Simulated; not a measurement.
## SnPt (model cell, started as zinc blende), mode at q = (0, -0.5, -0.5) of 21.0i cm⁻¹, pattern of space group no. 4: energy from the parent against largest atomic shift, fitted and tested on a withheld row

System: SnPt (model cell, started as zinc blende), mode at q = (0, -0.5, -0.5) of 21.0i cm⁻¹, pattern of space group no. 4, 2 Pt and 2 Sn in the cell. Cell as run: a = 4.177, b = 4.177, c = 5.907 Å, angles 90.0, 90.0, 90.0°, 4 atoms. From the study “SnPt (model cell, started as zinc blende): following an unstable mode”.

Method: DFT LDA, scalar-relativistic, plane waves, PAW. Settings shared by all rows: cutoff 420 eV, Methfessel-Paxton occupations, smearing width 0.15 eV. Each path keeps the symmetry of its pattern, so a lower phase may lie along a pattern not tried. The volume moved by more than a tenth on the k mesh of the start, so the energy gain is rough. Spin-orbit coupling is left out, which can matter for the heavy elements here. The starting cell was built on a prototype and not taken from a measurement, so the phase need not exist.

Computed values, one withheld:

```
largest atomic shift (Å)  energy from the parent (meV/atom)
                       0                               0.00
                    0.04                              -0.18
                    0.08                                  ?
                    0.14                              -1.70
                    0.22                              -2.24
                    0.32                               2.24
                    0.45                              24.76
```

**Question.** Choose a law, fit it, and give the withheld energy from the parent (largest atomic shift = 0.08 Å).

**Law.** Measured from the parent, where it is zero, the energy is expanded in even powers of the amplitude, as for a mode whose two signs are alike. In symbols, E = c2 u² + c4 u⁴ + c6 u⁶, with energy from the parent in meV/atom.

**Fit.** Least squares on 5 rows gives c2 = -115.749, c4 = 1516.46 and c6 = -1684.22.

```
largest atomic shift (Å)  computed     fit  computed − fit
                    0.04     -0.18  -0.181           0.001
                    0.14     -1.70  -1.699          -0.001
                    0.22     -2.24  -2.241           0.001
                    0.32      2.24   2.240           0.000
                    0.45     24.76  24.760           0.000
```

The quadratic term is negative, so the parent is unstable along this mode; the fit's minimum lies at u = 0.202 Å, 2.31 meV/atom down.

**Prediction.** At largest atomic shift = 0.08 Å the law predicts -0.679 meV/atom. The computed value is -0.68 meV/atom, within one unit of its last digit of the prediction. The row lies between fitted rows, so this is an interpolation. The miss is of the size of the rounding of the printed values.

Measured cost of this study's runs, whether or not they are used above (LDA, SnPt, cutoff 420 eV), all on 4 threads of Arm Neoverse V2, shared host:

| run | atoms | k-mesh | q-mesh | runs | wall time |
| --- | --- | --- | --- | --- | --- |
| SCF | 2 | 6×6×6 | – | 1 | 0.55 s |
| cell relaxation | 2 | 6×6×6 | – | 1 | 2.7 s |
| cell relaxation | 2 | 12×12×12 | – | 3 | 4 to 30 s each |
| SCF | 2 | 12×12×12 | – | 1 | 1.6 s |
| DFPT phonons | 2 | 12×12×12 | – | 2 | 14 to 35 s each |
| DFPT phonons | 2 | 12×12×12 | 4×4×4 | 1 | 6.4 min |
| SCF | 8 | 6×6×6 | – | 8 | 8.2 to 9 s each |
| cell relaxation | 8 | 6×6×6 | – | 1 | 2 min |
| cell relaxation | 8 | 8×8×8 | – | 1 | 94 s |
| SCF | 4 | 10×10×6 | – | 20 | 6.2 to 16 s each |
| cell relaxation | 4 | 10×10×6 | – | 2 | 3 to 6.4 min each |
| cell relaxation | 4 | 12×12×8 | – | 1 | 13 s |
| DFPT phonons | 4 | 12×12×8 | – | 1 | 1.9 min |

[Logs are printed without paths, hosts, clocks, repeated set-up lines and the standing remarks that a program may print on its own settings, such as how far it seeks lower states.]

[Hosts, paths, dates, database ids (printed as entryN), source tags and the programs' standing remarks are cut or masked in the printed files.]
